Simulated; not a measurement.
**Sensitivity of the G0W0 gap of Ga2S3 (alpha (ferroelectric) quintuple layer)**

A base run on Ga2S3 (alpha (ferroelectric) quintuple layer), then changed inputs.

Calculated with an electronic-structure code; G0W0 on PBE, plane waves, PAW; PAW set soft_1.

### 1. Set-up

The cell holds 5 atoms: 3 S and 2 Ga. Its edges and angles: a = 3.646 Å, b = 3.646 Å, c = 35.100 Å, α = 90.0°, β = 90.0°, γ = 120.0°. Vacuum lies along c.

The structure was relaxed with PBE. The runs that relaxed it are not among those shown. The Coulomb interaction is cut off across the vacuum.

### 2. The base run: 6×6×1 mesh, 223 empty bands, screening to 39 eV, PAW set soft_1 files

Now the one-shot GW correction: screening in the RPA, then the self-energy of the levels asked for. This step takes PAW set soft_1 files.

input.yaml reads:

```yaml
crystal:
  lattice:
    - [3.6458057, 0.0, 0.0]
    - [-1.82290285, 3.1573603534, 0.0]
    - [0.0, 0.0, 35.1]
  atoms:
    - { symbol: S, position: [0.0, 0.0, 0.5847783428] }
    - { symbol: Ga, position: [0.3333333333, 0.6666666667, 0.5548184617] }
    - { symbol: S, position: [0.3333333333, 0.6666666667, 0.4916661319] }
    - { symbol: Ga, position: [0.6666666667, 0.3333333333, 0.4476090537] }
    - { symbol: S, position: [0.0, 0.0, 0.4152216572] }
  periodic: [true, true, false]
kpoints:
  mp_grid: { grid: [6, 6, 1] }
hamiltonian:
  xc: pbe
  pseudopotentials: { kind: paw, paw: { folder: soft_1 } }
scf:
  occupations: { method: fixed }
gw:
  n_empty_bands: 223
  ecut_chi: 39.0
  qp_bands: [v2, c2]
  qp_kpoints: band_edges
  screening: { model: contour_deformation }
```

Started as:

```
$ dft run input.yaml --threads 4 --pin off --max-ram 17510MiB --backend cpu --events-out ev --progress --plain --runs-dir out
```

Numbers of over 12 decimals in the logs are rounded to 6 here.

Output:

```text
Engine: dft, aarch64-unknown-linux-gnu
Pseudopotentials: kind: paw
Pseudopotential: S, paw, valence charge 6, recommended cutoff 420 eV (normal), soft_1/S.paw
Pseudopotential: Ga, paw, valence charge 13, recommended cutoff 420 eV (normal), soft_1/Ga.paw
Functional definition: PBE
  parameter kappa = 0.804
  parameter beta = 0.066725
  exchange = pbe_x(kappa = kappa, mu = beta*pi^2/3)
  correlation = pbe_c(beta = beta)
Crystal: 5 atoms, lattice volume = 404.040 Å³
Basis set: ecut = 420 eV, 7797 PW (Γ)
Bands: 27, of which v1, the nominal top of the filled ones, is band 22 counted from 1 (21 counted from 0)
Symmetry: 6 space group operations
Space group: P3m1 (ITA 156), of the structure as read, at distance tolerance 7.4e-5 Å
k-points: 7 of 36 (time reversal used)
Non-local potential: S, projectors of the file, l = 0: 2, l = 1: 2, l = 2: 1
Non-local potential: Ga, projectors of the file, l = 0: 2, l = 1: 2, l = 2: 3, l = 3: 1
PAW form: soft (Blöchl's): semilocal exchange-correlation on the pseudo side does not see the compensation charge
PAW one-centre angular grid: S, 110 points (default); XC on 64 Gauss nodes
PAW one-centre angular grid: Ga, 590 points (default); XC on 64 Gauss nodes
Initial density: superposition of atomic densities (neutral atoms: chi_scale 0, normalization atom)
Initial wavefunctions: pseudopotential atomic-orbital guess
Functional: x = pbe(κ = 0.804, μ = 0.219515), c = pbe(β = 0.066725)
SCF iter   1: F=—  HF=-10276.096191 eV  |F-HF|=—  |Δ(HF+E_count)|=         —  Δρ=2.50e-2  dr2=3.43e0  ethr=3.10e-3  ⟨swp⟩=7.6  Hψ=1009  notcnv=0  defer=21
preconditioner: auto → Resta (q_TF=auto, 1.885 Å⁻¹)  ε∞=1.8  [insulator: Δε(μ)=2.481 eV  Ē_g=13.329 eV  n_scr=20 (ndim 8)  ℏωp=12.3 eV  f_vac=0.721  ε∞_Penn≈1.8  vacuum switching on, ρ_ref=1.3e-2 e/Å³]
SCF iter   2: F=—  HF=-10275.430342 eV  |F-HF|=—  |Δ(HF+E_count)|=   6.66e-1  Δρ=1.27e-2  dr2=2.26e0  ethr=3.10e-3  ⟨swp⟩=5.6  Hψ=578  notcnv=0  defer=20
SCF iter   3: F=—  HF=-10275.455482 eV  |F-HF|=—  |Δ(HF+E_count)|=   2.51e-2  Δρ=9.47e-3  dr2=2.07e0  ethr=3.10e-3  ⟨swp⟩=4.4  Hψ=355  notcnv=0  defer=21
SCF iter   4: F=—  HF=-10275.232976 eV  |F-HF|=—  |Δ(HF+E_count)|=   2.23e-1  Δρ=4.35e-3  dr2=6.34e-2  ethr=3.10e-3  ⟨swp⟩=3.7  Hψ=291  notcnv=0  defer=21
SCF iter   5: F=—  HF=-10275.244063 eV  |F-HF|=—  |Δ(HF+E_count)|=   1.11e-2  Δρ=1.14e-3  dr2=1.81e-2  ethr=1.44e-4  ⟨swp⟩=4.7  Hψ=442  notcnv=0  defer=21
SCF iter   6: F=—  HF=-10275.242558 eV  |F-HF|=—  |Δ(HF+E_count)|=   1.50e-3  Δρ=5.92e-4  dr2=2.90e-3  ethr=4.11e-5  ⟨swp⟩=4.3  Hψ=426  notcnv=0  defer=21
SCF iter   7: F=—  HF=-10275.242036 eV  |F-HF|=—  |Δ(HF+E_count)|=   5.23e-4  Δρ=1.72e-4  dr2=3.45e-4  ethr=6.58e-6  ⟨swp⟩=3.7  Hψ=389  notcnv=0  defer=21
[...]
E_vpaw       = -853.772956  (= ΣTr[D̂ρ^β])
  E_aug_tail   = -0.000422  (compensation charges beyond the density's cutoff)
  E_ewald      = 44886.795469
  E_smearing   = -0.000000  (= −TS)
  E_closure    = -0.000000  (closes the sum)
  Σ components = -10275.242010   (vs F -10275.242010, Δ=0.00e0)
--- Band table (eV; the first three rows and the last of 7) ---
  k-point 0: bands = [... 18 lower, -6.4487, -6.4487, -6.3179, -6.3179, -4.4748, -3.2068, -1.6442 (-1.6443°), -1.1248, ... 1 higher]
  k-point 1: bands = [... 18 lower, -7.2609, -7.1447, -6.8270, -6.1205, -3.5699, -2.7255, -1.8005 (-1.8005°), -0.8298, ... 1 higher]
  k-point 2: bands = [... 18 lower, -7.9892, -7.8761, -6.9383, -6.2623, -3.9869, -3.4188, -2.3135, -0.6631, ... 1 higher]
  k-point 6: bands = [... 18 lower, -8.7532, -8.4567, -7.9701, -6.4650, -3.5366, -2.8323, -1.3624, -0.3733, ... 1 higher]
  ° read free of the cell's end (the report's vacuum.weakly_bound_levels)
--- G₀W₀: contour deformation, 6 samples at zero and on the imaginary axis and 2 off it, 36 q-points, 223 empty bands' worth ---
  eigenvalues of the whole cell's RPA ε∞ on this k-mesh (on a slab, of 1 + 4πα/V) = 1.2075, 2.6404, 2.6404; static W/v taken at q = 0 is 0.547840
  bands read: the sum over 245 bands ends inside a degenerate multiplet in 1 slot, whose members it reads at an even weight; the widest, k=0: bands 245 to 246 (counted from 1) at 1/2 each
  gw.qp_kpoints: band_edges: 6 of 7 stored k-points solved, in 1 pass; an edge of the gap read off the rows below is read off those points alone
    valence top: of the k-points left out ik 4 came nearest to being solved in a further pass, in band 22 (counted from 1, as in the quasiparticle table): it holds the edge there only if its correction is more favourable than any solved in that band by at least 0.504 eV; those differ by 0.105 eV
    conduction bottom: of the k-points left out ik 4 came nearest to being solved in a further pass, in band 23 (counted from 1, as in the quasiparticle table): it holds the edge there only if its correction is more favourable than any solved in that band by at least 1.151 eV; those differ by 0.253 eV
    ik  band        ε_KS         Σx   Σc(E_QP)       V_xc       Z   E_QP_lin       E_QP  E_QP is
     0    21     -6.3179   -18.7194     2.3973   -15.9870  0.7484    -6.6555    -6.6530  root
     0    22     -6.3179   -18.7194     2.3973   -15.9870  0.7484    -6.6555    -6.6530  root
     0    23     -4.4748   -10.2274    -3.0636   -14.3196  0.7841    -3.4258    -3.4462  root
     0    24     -3.2068   -10.3623    -3.3149   -14.7603  0.7810    -2.0969    -2.1236  root
     1    21     -6.8270   -17.7457     2.5571   -14.7759  0.7356    -7.2443    -7.2396  root
     1    22     -6.1205   -18.6816     2.3184   -16.0609  0.7496    -6.4246    -6.4228  root
     1    23     -3.5699   -10.6201    -3.2521   -15.0360  0.7725    -2.3734    -2.4060  root
     1    24     -2.7255    -9.9722    -3.4453   -14.5237  0.7686    -1.5859    -1.6193  root
[...]
6    21     -7.9701   -18.1620     2.5603   -15.1752  0.7272    -8.4029    -8.3967  root
     6    22     -6.4650   -17.9201     2.5664   -14.9534  0.7345    -6.8694    -6.8652  root
     6    23     -3.5366    -8.9272    -3.1664   -13.0043  0.7757    -2.6083    -2.6259  root
     6    24     -2.8323   -10.2003    -3.5323   -14.9613  0.7648    -1.5579    -1.6036  root
[key lines of the parts left out:]
SCF converged after 11 iterations
Free energy (F): -10275.242010 eV
Fermi energy:    -6.120511 eV
```

Wall time 79 s (4 threads of Arm Neoverse V2, shared host); peak memory 2.3 GiB.

In the SCF lines HF is the Harris–Foulkes energy and dr2 the Hartree energy of the density residual, in eV; the loop may stop once dr2 is under the threshold and the program's other checks hold. Hψ counts applications of the Hamiltonian.

Numbers from this step:

```yaml
bands_summed: 245
plane_waves_in_the_screening_matrix: 197
q_points_in_the_mesh: 36
g0w0_gap_on_the_mesh: 2.977 eV
k_of_the_valence_top: 0, 0.1667, 0
k_of_the_conduction_bottom: 0, 0, 0
starting_gap_on_the_mesh: 1.646 eV
z_at_the_valence_top: 0.7496
z_at_the_conduction_bottom: 0.7841
least_direct_g0w0_gap_on_the_computed_points: 3.207 eV
```

The gap on the mesh goes from 1.65 eV to 2.98 eV, a correction of +1.33 eV. Between the two edge states, bare exchange in place of the xc potential would open the gap by 6.71 eV, and correlation takes back 5.38 eV.

### 3. Variant: frequency model

Edit input.yaml of step 2 so:

```diff
@@ -24,2 +24,2 @@
   qp_kpoints: band_edges
-  screening: { model: contour_deformation }
+  screening: { model: godby_needs }
```

Output:

```text
[...]
Crystal: 5 atoms, lattice volume = 404.040 Å³
Basis set: ecut = 420 eV, 7797 PW (Γ)
Bands: 27, of which v1, the nominal top of the filled ones, is band 22 counted from 1 (21 counted from 0)
Symmetry: 6 space group operations
[...]
k-points: 7 of 36 (time reversal used)
[...]
SCF iter   1: F=—  HF=-10276.096191 eV  |F-HF|=—  |Δ(HF+E_count)|=         —  Δρ=2.50e-2  dr2=3.43e0  ethr=3.10e-3  ⟨swp⟩=7.6  Hψ=1009  notcnv=0  defer=21
[...]
SCF iter  11: F=-10275.242010 eV  HF=-10275.242010 eV  |F-HF|=1.47e-8  |Δ(HF+E_count)|=   3.15e-7  Δρ=2.53e-6  dr2=2.79e-8  ethr=2.27e-10  ⟨swp⟩=18.3  Hψ=1403  notcnv=0
SCF 1 converged in 11 iterations: F = -10275.242010 eV  dr2 = 2.79e-8
[...]
NSCF: frozen V_eff on 7 k-points
G₀W₀ screening: q 1/7
[... further progress lines ...]
SCF converged after 11 iterations
Free energy (F): -10275.242010 eV
[...]
Internal energy: -10275.242010 eV  (E = F + TS)
E sigma→0 (E₀):  -10275.242010 eV
Fermi energy:    -6.120511 eV
[...]
--- Band table (eV; the first three rows and the last of 7) ---
  k-point 0: bands = [... 18 lower, -6.4487, -6.4487, -6.3179, -6.3179, -4.4748, -3.2068, -1.6442 (-1.6443°), -1.1248, ... 1 higher]
  k-point 1: bands = [... 18 lower, -7.2609, -7.1447, -6.8270, -6.1205, -3.5699, -2.7255, -1.8005 (-1.8005°), -0.8298, ... 1 higher]
  k-point 2: bands = [... 18 lower, -7.9892, -7.8761, -6.9383, -6.2623, -3.9869, -3.4188, -2.3135, -0.6631, ... 1 higher]
  k-point 6: bands = [... 18 lower, -8.7532, -8.4567, -7.9701, -6.4650, -3.5366, -2.8323, -1.3624, -0.3733, ... 1 higher]
  ° read free of the cell's end (the report's vacuum.weakly_bound_levels)
--- G₀W₀: ω_p = 26.4887 eV, 36 q-points, 223 empty bands' worth ---
[...]
GN-PPA: 380522/1776889 pairs with Re ω̃² < 0 across q-mesh
[...]
0    21     -6.3179   -18.7194     2.3840   -15.9870  0.7824    -6.6672    -6.6662  root
     0    22     -6.3179   -18.7194     2.3840   -15.9870  0.7824    -6.6672    -6.6662  root
     0    23     -4.4748   -10.2274    -3.0387   -14.3196  0.8054    -3.4127    -3.4212  root
     0    24     -3.2068   -10.3623    -3.2782   -14.7603  0.8055    -2.0769    -2.0869  root
     1    21     -6.8270   -17.7457     2.5196   -14.7759  0.7784    -7.2790    -7.2772  root
     1    22     -6.1205   -18.6816     2.3142   -16.0609  0.7814    -6.4277    -6.4270  root
     1    23     -3.5699   -10.6201    -3.1978   -15.0360  0.7979    -2.3394    -2.3517  root
     1    24     -2.7255    -9.9722    -3.3838   -14.5237  0.7990    -1.5463    -1.5578  root
[...]
6    21     -7.9701   -18.1620     2.4966   -15.1752  0.7774    -8.4627    -8.4604  root
     6    22     -6.4650   -17.9201     2.5409   -14.9534  0.7757    -6.8923    -6.8907  root
     6    23     -3.5366    -8.9272    -3.1411   -13.0043  0.8023    -2.5940    -2.6006  root
     6    24     -2.8323   -10.2003    -3.4555   -14.9613  0.7953    -1.5113    -1.5268  root
```

The job ended after 76 s (4 threads; peak memory 2.3 GiB).

The G0W0 gap on the mesh is 3.006 eV.

Against the base:

```tsv
setting	base	variant
frequency model	contour deformation	plasmon pole
```

```tsv
quantity	variant	base
starting gap on the mesh	1.646	1.646
G0W0 gap on the mesh	3.006	2.977
least direct G0W0 gap on the computed points	3.245	3.207
Z at the valence top	0.781	0.750
Z at the conduction bottom	0.805	0.784
```

### 4. Results

```yaml
base: 2.98 eV, 79 s
frequency_model: 3.01 eV, 76 s
```

Frequency model: the gap moves by +0.03 eV. All runs here use a coarse mesh and modest cutoffs; they test settings and are not final values. Mesh or cutoff lie under what a gap needs, so these runs test behaviour and cost; their gaps are not to be quoted. The mesh in the plane is coarse for a sheet; gap and any exciton binding can still move on denser ones. The many-body steps are scalar-relativistic: spin-orbit coupling is not in them.

[Paths, hosts, dates, memory and timing lines, banners, echoed tables and standing remarks are left out of the program output.]

[Logs are printed without paths, hosts, clocks, repeated set-up lines and the standing remarks that a program may print on its own settings, such as how far it seeks lower states.]

[Runs of the session that timed out or met a known fault of the program may be left out.]

[Cells called generated may have been cut or substituted from an entry of the Crystallography Open Database or the Materials Project.]

[Hosts, paths, dates, database ids (printed as entryN), source tags and the programs' standing remarks are cut or masked in the printed files.]
